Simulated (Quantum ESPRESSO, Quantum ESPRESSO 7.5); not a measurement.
**puckered SnS, 1 layer, stepped through biaxial strain**

What law, if any, do the results for puckered SnS, 1 layer follow against biaxial strain?

Program: Quantum ESPRESSO 7.5. Level of theory: plane-wave DFT, PBE, GBRV ultrasoft pseudopotentials. Results are calculated unless marked as measured.

### 1. The starting structure

The cell holds 4 atoms: 2 Sn and 2 S. Its edges and angles: a = 4.300 Å, b = 4.080 Å, c = 17.638 Å, α = 90.0°, β = 90.0°, γ = 90.0°. It derives from SnS. Vacuum lies along c.

As a file:

```cif
data_structure
_symmetry_space_group_name_H-M 'P 1'
_symmetry_Int_Tables_number 1
_cell_length_a 4.3000
_cell_length_b 4.0800
_cell_length_c 17.6376
_cell_angle_alpha 90.000
_cell_angle_beta 90.000
_cell_angle_gamma 90.000
_cell_volume 309.43
loop_
_atom_site_label
_atom_site_type_symbol
_atom_site_fract_x
_atom_site_fract_y
_atom_site_fract_z
_atom_site_occupancy
Sn1 Sn 0.06000 0.00000 0.42523 1
S2 S 0.44000 0.50000 0.43090 1
S3 S 0.94000 0.00000 0.56910 1
Sn4 Sn 0.56000 0.50000 0.57477 1
```

Set-up: Cell and atoms are first relaxed; each strained cell is then held and the atoms relax in it. A periodic run with 15 Å of vacuum in the starting cell gives the vacuum levels, and bands follow along a path.

Members -2, -1, 0, 1 and 2 took the same steps and show in the table alone.

### 2. Variable-cell relaxation of the reference

What the set-up leaves free in this member is relaxed.

ref.relax.in reads:

```
&control
  prefix = 'ref.relax'
  outdir = './out'
  pseudo_dir = './pseudo'
  nstep = 80
  forc_conv_thr = 0.0004
  calculation = 'vc-relax'
  etot_conv_thr = 1e-06
/
&system
  ibrav = 0
  nat = 4
  ntyp = 2
  ecutwfc = 50
  ecutrho = 250
  occupations = 'smearing'
  smearing = 'fd'
  degauss = 0.004
/
&electrons
  conv_thr = 1e-09
  mixing_beta = 0.4
  electron_maxstep = 120
  mixing_mode = 'plain'
/
&ions
/
&cell
  cell_dofree = '2Dxy'
  press_conv_thr = 0.3
/
ATOMIC_SPECIES
  Sn  118.7100  sn_pbe_v1.4.uspp.F.UPF
  S   32.0600  s_pbe_v1.4.uspp.F.UPF
CELL_PARAMETERS angstrom
  4.30000000000000 0.00000000000000 0.00000000000000
  0.00000000000000 4.08000000000000 0.00000000000000
  0.00000000000000 0.00000000000000 17.63760000000000
ATOMIC_POSITIONS crystal
  Sn  0.060000000000 0.000000000000 0.425227922166
  S   0.440000000000 0.500000000000 0.430897627795
  S   0.940000000000 0.000000000000 0.569102372205
  Sn  0.560000000000 0.500000000000 0.574772077834
K_POINTS automatic
  8 8 1 0 0 0
```

Run with:

```
$ OMP_NUM_THREADS=1 mpirun -n 4 pw.x -nk 4 -in ref.relax.in > ref.relax.out
```

The log of the run:

```text
Program PWSCF v.7.5 starts
[citation notice left out]

     Parallel version (MPI & OpenMP), running on       4 processor cores
     Number of MPI processes:                 4
     Threads/MPI process:                     1

     MPI processes distributed on     1 nodes
[...]
Current dimensions of program PWSCF are:
     Max number of different atomic species (ntypx) = 10
     Max number of k-points (npk) =  40000
     Max angular momentum in pseudopotentials (lmaxx) =  4
     Message from routine setup:
     using ibrav=0 with symmetry is DISCOURAGED, use correct ibrav instead

     K-points division:     npool     =       4
     Subspace diagonalization in iterative solution of the eigenvalue problem:
     a serial algorithm will be used

     G-vector sticks info
     --------------------
     sticks:   dense  smooth     PW     G-vecs:    dense   smooth      PW
     Sum        1255    1007    289               139445    99821   15685

     Using Slab Decomposition

     bravais-lattice index     =            0
     lattice parameter (alat)  =       8.1258  a.u.
     unit-cell volume          =    2088.1645 (a.u.)^3
     number of atoms/cell      =            4
     number of atomic types    =            2
     number of electrons       =        40.00
     number of Kohn-Sham states=           24
     kinetic-energy cutoff     =      50.0000  Ry
     charge density cutoff     =     250.0000  Ry
     scf convergence threshold =      1.0E-09
     mixing beta               =       0.4000
     number of iterations used =            8  plain     mixing
     energy convergence thresh.=      1.0E-06
     force convergence thresh. =      4.0E-04
     press convergence thresh. =      3.0E-01
     Exchange-correlation=  SLA  PW   PBX  PBC
                           (   1   4   3   4   0   0   0)
     nstep                     =           80

     celldm(1)=   8.125822  celldm(2)=   0.000000  celldm(3)=   0.000000
     celldm(4)=   0.000000  celldm(5)=   0.000000  celldm(6)=   0.000000

     crystal axes: (cart. coord. in units of alat)
               a(1) = (   1.000000   0.000000   0.000000 )
               a(2) = (   0.000000   0.948837   0.000000 )
               a(3) = (   0.000000   0.000000   4.101767 )

     reciprocal axes: (cart. coord. in units 2 pi/alat)
               b(1) = (  1.000000  0.000000  0.000000 )
               b(2) = (  0.000000  1.053922  0.000000 )
               b(3) = (  0.000000  0.000000  0.243797 )

     PseudoPot. # 1 for Sn read from file:
     ./pseudo/sn_pbe_v1.4.uspp.F.UPF
     Pseudo is Ultrasoft + core correction, Zval = 14.0
     Generated by new atomic code, or converted to UPF format
     Using radial grid of  891 points,  6 beta functions with:
                l(1) =   0
                l(2) =   0
                l(3) =   1
                l(4) =   1
                l(5) =   2
                l(6) =   2
     Q(r) pseudized with  8 coefficients,  rinner =    1.350   1.350   1.350
                                                       1.350   1.350

     PseudoPot. # 2 for S  read from file:
     ./pseudo/s_pbe_v1.4.uspp.F.UPF
     Pseudo is Ultrasoft + core correction, Zval =  6.0
     Generated by new atomic code, or converted to UPF format
     Using radial grid of  907 points,  6 beta functions with:
                l(1) =   0
                l(2) =   0
                l(3) =   1
                l(4) =   1
                l(5) =   2
                l(6) =   2
     Q(r) pseudized with  8 coefficients,  rinner =    1.300   1.300   1.300
                                                       1.300   1.300

     atomic species   valence    mass     pseudopotential
     Sn               14.00   118.71000     Sn( 1.00)
     S                 6.00    32.06000     S ( 1.00)

      4 Sym. Ops. (no inversion) found ( 2 have fractional translation)

   Cartesian axes

     site n.     atom                  positions (alat units)
         1        Sn     tau(   1) = (   0.0600000   0.0000000   1.7441860  )
         2        S      tau(   2) = (   0.4400000   0.4744186   1.7674419  )
         3        S      tau(   3) = (   0.9400000   0.0000000   2.3343256  )
         4        Sn     tau(   4) = (   0.5600000   0.4744186   2.3575814  )

     number of k points=    25  Fermi-Dirac smearing, width (Ry)=  0.0040
                       cart. coord. in units 2pi/alat
        k(    1) = (   0.0000000   0.0000000   0.0000000), wk =   0.0312500
        k(    2) = (   0.0000000   0.1317402   0.0000000), wk =   0.0625000
        k(    3) = (   0.0000000   0.2634804   0.0000000), wk =   0.0625000
        k(    4) = (   0.0000000   0.3952206   0.0000000), wk =   0.0625000
        k(    5) = (   0.0000000  -0.5269608   0.0000000), wk =   0.0312500
        k(    6) = (   0.1250000   0.0000000   0.0000000), wk =   0.0625000
        k(    7) = (   0.1250000   0.1317402   0.0000000), wk =   0.1250000
        k(    8) = (   0.1250000   0.2634804   0.0000000), wk =   0.1250000
        k(    9) = (   0.1250000   0.3952206   0.0000000), wk =   0.1250000
        k(   10) = (   0.1250000  -0.5269608   0.0000000), wk =   0.0625000
[...]
k(   25) = (  -0.5000000  -0.5269608   0.0000000), wk =   0.0312500

     Dense  grid:   139445 G-vectors     FFT dimensions: (  48,  40, 180)

     Smooth grid:    99821 G-vectors     FFT dimensions: (  40,  36, 160)

     Estimated max dynamical RAM per process >     248.68 MB

     Estimated total dynamical RAM >     892.60 MB

     Check: negative core charge=   -0.000002

     Initial potential from superposition of free atoms

     starting charge      37.9998, renormalised to      40.0000

     negative rho (up, down):  2.801E-04 0.000E+00
     Starting wfcs are   26 randomized atomic wfcs

     total cpu time spent up to now is        2.1 secs

     per-process dynamical memory:   131.7 Mb

     Self-consistent Calculation

     iteration #  1     ecut=    50.00 Ry     beta= 0.40
     Davidson diagonalization with overlap
     ethr =  1.00E-02,  avg # of iterations =  3.3

     negative rho (up, down):  1.121E-04 0.000E+00

     total cpu time spent up to now is        5.6 secs

     total energy              =    -366.57509251 Ry
     estimated scf accuracy    <       1.28833252 Ry

     iteration #  2     ecut=    50.00 Ry     beta= 0.40
[...]
negative rho (up, down):  2.048E-04 0.000E+00

[...]
total energy              =    -366.76919626 Ry
     estimated scf accuracy    <       0.11038810 Ry

     iteration #  3     ecut=    50.00 Ry     beta= 0.40
[...]
S                0.9465205572       -0.0000000000        0.5690012691
Sn               0.5534794428        0.5000000000        0.5760146290

[...]
NEW-OLD atomic charge density approx. for the potential
     New effective cutoffs (rho, wfc):  249.83   49.99

     Check: negative core charge=   -0.000002

     negative rho (up, down):  4.221E-04 0.000E+00

     total cpu time spent up to now is       91.6 secs

     per-process dynamical memory:   136.1 Mb

     Self-consistent Calculation

     iteration #  1     ecut=    50.00 Ry     beta= 0.40
     Davidson diagonalization with overlap
     ethr =  1.00E-06,  avg # of iterations = 11.0

     negative rho (up, down):  4.238E-04 0.000E+00

     total cpu time spent up to now is      102.3 secs

     total energy              =    -366.80017908 Ry
     estimated scf accuracy    <       0.00016337 Ry

[...]
iteration #  8     ecut=    50.00 Ry     beta= 0.40
[...]
negative rho (up, down):  4.308E-04 0.000E+00

[...]
End of self-consistent calculation

[...]
the Fermi energy is     0.0222 ev

!    total energy              =    -366.80020471 Ry
     estimated scf accuracy    <          4.2E-10 Ry
     smearing contrib. (-TS)   =      -0.00000001 Ry
     internal energy E=F+TS    =    -366.80020470 Ry

     The total energy is F=E-TS. E is the sum of the following terms:
     one-electron contribution =   -1065.92491317 Ry
     hartree contribution      =     545.26701453 Ry
     xc contribution           =    -102.80616116 Ry
     ewald contribution        =     256.66385510 Ry

     convergence has been achieved in   8 iterations

     negative rho (up, down):  4.308E-04 0.000E+00

     Forces acting on atoms (cartesian axes, Ry/au):

     atom    1 type  1   force =    -0.01491627    0.00000000   -0.01209101
     atom    2 type  2   force =     0.01491627    0.00000000    0.00296259
     atom    3 type  2   force =     0.01491627    0.00000000   -0.00296259
     atom    4 type  1   force =    -0.01491627    0.00000000    0.01209101

     Total force =     0.034640     Total SCF correction =     0.000060

     Computing stress (Cartesian axis) and pressure

     negative rho (up, down):  4.308E-04 0.000E+00
          total   stress  (Ry/bohr**3)                   (kbar)     P=        2.02
   0.00003081   0.00000000   0.00000000            4.53        0.00        0.00
   0.00000000   0.00001502   0.00000000            0.00        2.21        0.00
   0.00000000   0.00000000  -0.00000471            0.00        0.00       -0.69

     Energy error            =      2.8E-03 Ry
     Gradient error          =      1.5E-02 Ry/Bohr
     Cell gradient error     =      4.5E+00 kbar

     number of scf cycles    =   3
     number of bfgs steps    =   2

     enthalpy           old  =    -366.7974375865 Ry
     enthalpy           new  =    -366.8002047081 Ry

     CASE: enthalpy          _new < enthalpy          _old

     new trust radius        =       0.0529544382 bohr
     new conv_thr            =       0.0000000004 Ry

     new unit-cell volume =   2108.38150 a.u.^3 (   312.42990 Ang^3 )
     density =      1.60266 g/cm^3

CELL_PARAMETERS (angstrom)
   4.324781762   0.000000000   0.000000000
   0.000000000   4.095895889   0.000000000
   0.000000000   0.000000000  17.637600000

ATOMIC_POSITIONS (crystal)
Sn               0.0484073385        0.0000000000        0.4229931918
S                0.4515926615        0.5000000000        0.4312044696
S                0.9515926615       -0.0000000000        0.5687955304
Sn               0.5484073385        0.5000000000        0.5770068082

[...]
NEW-OLD atomic charge density approx. for the potential
     New effective cutoffs (rho, wfc):  249.82   49.98

     Check: negative core charge=   -0.000002

     negative rho (up, down):  4.274E-04 0.000E+00

     total cpu time spent up to now is      134.5 secs

     per-process dynamical memory:   136.1 Mb

[...]
!    total energy              =    -366.80286616 Ry
[...]
Total force =     0.020032     Total SCF correction =     0.000017
[...]
number of bfgs steps    =   3
[...]
new trust radius        =       0.0640492620 bohr
[...]
!    total energy              =    -366.80422973 Ry
[...]
Total force =     0.008730     Total SCF correction =     0.000008
[...]
number of bfgs steps    =   4
[...]
new trust radius        =       0.0195339062 bohr
[...]
!    total energy              =    -366.80447706 Ry
[...]
Total force =     0.007391     Total SCF correction =     0.000011
[...]
number of bfgs steps    =   5
[...]
new trust radius        =       0.0292969455 bohr
[...]
!    total energy              =    -366.80486980 Ry
[...]
!    total energy              =    -366.80655349 Ry
[...]
Total force =     0.002594     Total SCF correction =     0.000012
[...]
number of bfgs steps    =  16
[...]
new trust radius        =       0.0159905518 bohr
[...]
Self-consistent Calculation

     iteration #  1     ecut=    50.00 Ry     beta= 0.40
     Davidson diagonalization with overlap
     ethr =  1.00E-06,  avg # of iterations =  7.1

     Threshold (ethr) on eigenvalues was too large:
     Diagonalizing with lowered threshold

     Davidson diagonalization with overlap
     ethr =  5.08E-08,  avg # of iterations =  4.7

     negative rho (up, down):  3.057E-04 0.000E+00

     total cpu time spent up to now is      815.2 secs

     total energy              =    -366.80658000 Ry
     estimated scf accuracy    <       0.00001663 Ry

[...]
iteration # 10     ecut=    50.00 Ry     beta= 0.40
[...]
negative rho (up, down):  3.055E-04 0.000E+00

[...]
End of self-consistent calculation

          k = 0.0000 0.0000 0.0000 ( 12493 PWs)   bands (ev):

   -21.5026 -21.4948 -21.4835 -21.4780 -21.4688 -21.4401 -21.4316 -21.4264
   -21.4180 -21.4121 -13.8068 -12.3315  -6.7849  -4.7641  -4.2223  -3.7024
    -3.5197  -2.2997  -2.2164  -0.5969   1.0343   3.1408   3.1491   3.8538

          k = 0.0000 0.1333 0.0000 ( 12499 PWs)   bands (ev):

   -21.4992 -21.4923 -21.4853 -21.4805 -21.4665 -21.4402 -21.4322 -21.4253
   -21.4196 -21.4121 -13.7174 -12.3152  -6.9948  -5.1868  -4.1395  -3.6165
    -3.3746  -2.2610  -1.8513  -0.6942   1.1714   3.0594   3.3586   3.4025

          k = 0.0000 0.2665 0.0000 ( 12439 PWs)   bands (ev):

   -21.4921 -21.4896 -21.4856 -21.4848 -21.4612 -21.4412 -21.4327 -21.4234
   -21.4219 -21.4118 -13.4629 -12.3074  -7.4164  -6.0568  -3.8503  -3.3434
    -3.0171  -2.1277  -1.2012  -0.9765   1.5719   1.8891   2.7771   3.2538

          k = 0.0000 0.3998 0.0000 ( 12436 PWs)   bands (ev):

   -21.4935 -21.4925 -21.4823 -21.4803 -21.4550 -21.4442 -21.4325 -21.4275
   -21.4176 -21.4120 -13.0910 -12.4121  -7.6650  -6.9068  -3.4068  -2.9654
    -2.6252  -2.0945  -1.2346  -0.6910   0.9902   2.1510   2.1594   2.3244

          k = 0.0000-0.5331 0.0000 ( 12454 PWs)   bands (ev):

   -21.4948 -21.4948 -21.4791 -21.4791 -21.4490 -21.4490 -21.4306 -21.4306
   -21.4138 -21.4138 -12.6968 -12.6968  -7.4944  -7.4944  -2.9579  -2.9579
    -2.3248  -2.3248  -0.9636  -0.9636   1.2818   1.2818   2.1947   2.1947

          k = 0.1275 0.0000 0.0000 ( 12481 PWs)   bands (ev):

   -21.5014 -21.4940 -21.4845 -21.4792 -21.4660 -21.4398 -21.4310 -21.4263
   -21.4184 -21.4129 -13.7282 -12.3334  -7.0216  -5.2588  -4.0986  -3.4546
    -3.4162  -2.1618  -1.8502  -0.7235   1.1794   2.9939   3.2740   3.4494

[...]
-21.4166 -21.4130 -12.8642
[key lines of the parts left out:]
total energy              =    -366.80658326 Ry
the Fermi energy is     0.2669 ev
convergence has been achieved in  11 iterations
```

The job ended after 18 min (4 MPI ranks of Arm Neoverse V2, shared host; peak memory 1 GiB; 74 min of CPU time).

Step by step (22 of 23):

```csv
step,energy less that of the first step (eV),largest force (eV/Å),volume (Å³)
1,0.0000,0.8234,309.43
2,-0.0456,0.6581,310.42
3,-0.0832,0.4937,311.33
4,-0.1194,0.2734,312.43
5,-0.1380,0.1487,313.24
6,-0.1414,0.1334,312.97
7,-0.1467,0.1063,311.91
8,-0.1541,0.0685,309.57
9,-0.1607,0.0839,305.74
10,-0.1632,0.1024,303.66
11,-0.1659,0.1079,301.61
13,-0.1682,0.0524,300.57
14,-0.1687,0.0291,300.52
15,-0.1690,0.0375,300.39
16,-0.1693,0.0387,300.19
17,-0.1696,0.0340,299.94
18,-0.1700,0.0326,299.79
19,-0.1704,0.0187,299.83
20,-0.1705,0.0081,300.04
21,-0.1706,0.0071,300.19
22,-0.1706,0.0063,300.23
23,-0.1479,0.0064,300.23
```

```
cell as run  before  after  change
      a (Å)   4.300  4.206  -2.2 %
      b (Å)   4.080  4.047  -0.8 %
```

The atoms that moved most (Å, along periodic axes as changes of fractional coordinates times the final cell, across vacuum about the mean position):

```csv
atom,dx,dy,dz,length
Sn1,-0.117,0.000,-0.134,0.178
Sn4,-0.117,0.000,0.134,0.178
S2,0.117,0.000,0.094,0.150
S3,0.117,0.000,-0.094,0.150
```

Final coordinates:

```xyz
4
Lattice="4.2064 0.0000 0.0000 0.0000 4.0467 0.0000 0.0000 0.0000 17.6376" Properties=species:S:1:pos:R:3
Sn    0.1355    0.0000    7.3658
S     1.9676    2.0234    7.6937
S     4.0708    0.0000    9.9439
Sn    2.2387    2.0234   10.2718
```

 The last row is no step: it is a fresh SCF in the final cell with a new plane-wave basis, +23 meV from the row before, a sign that the cell is biased by the basis (Pulay stress).

This step gave:

| Quantity | Value |
| --- | --- |
| free energy | -4990.6356 eV |
| Fermi energy | 0.2622 eV |

(Continued in part 2 of 7.)

[Logs are printed without paths, hosts, clocks, repeated set-up lines and the standing remarks that a program may print on its own settings, such as how far it seeks lower states.]

[Hosts, paths, dates, database ids (printed as entryN), source tags and the programs' standing remarks are cut or masked in the printed files.]

[Maps of the electrostatic potential energy from the unnamed code leave out the sawtooth potential of an applied field or a dipole correction, so their vacuum need not be flat; planar profiles and work functions include it.]
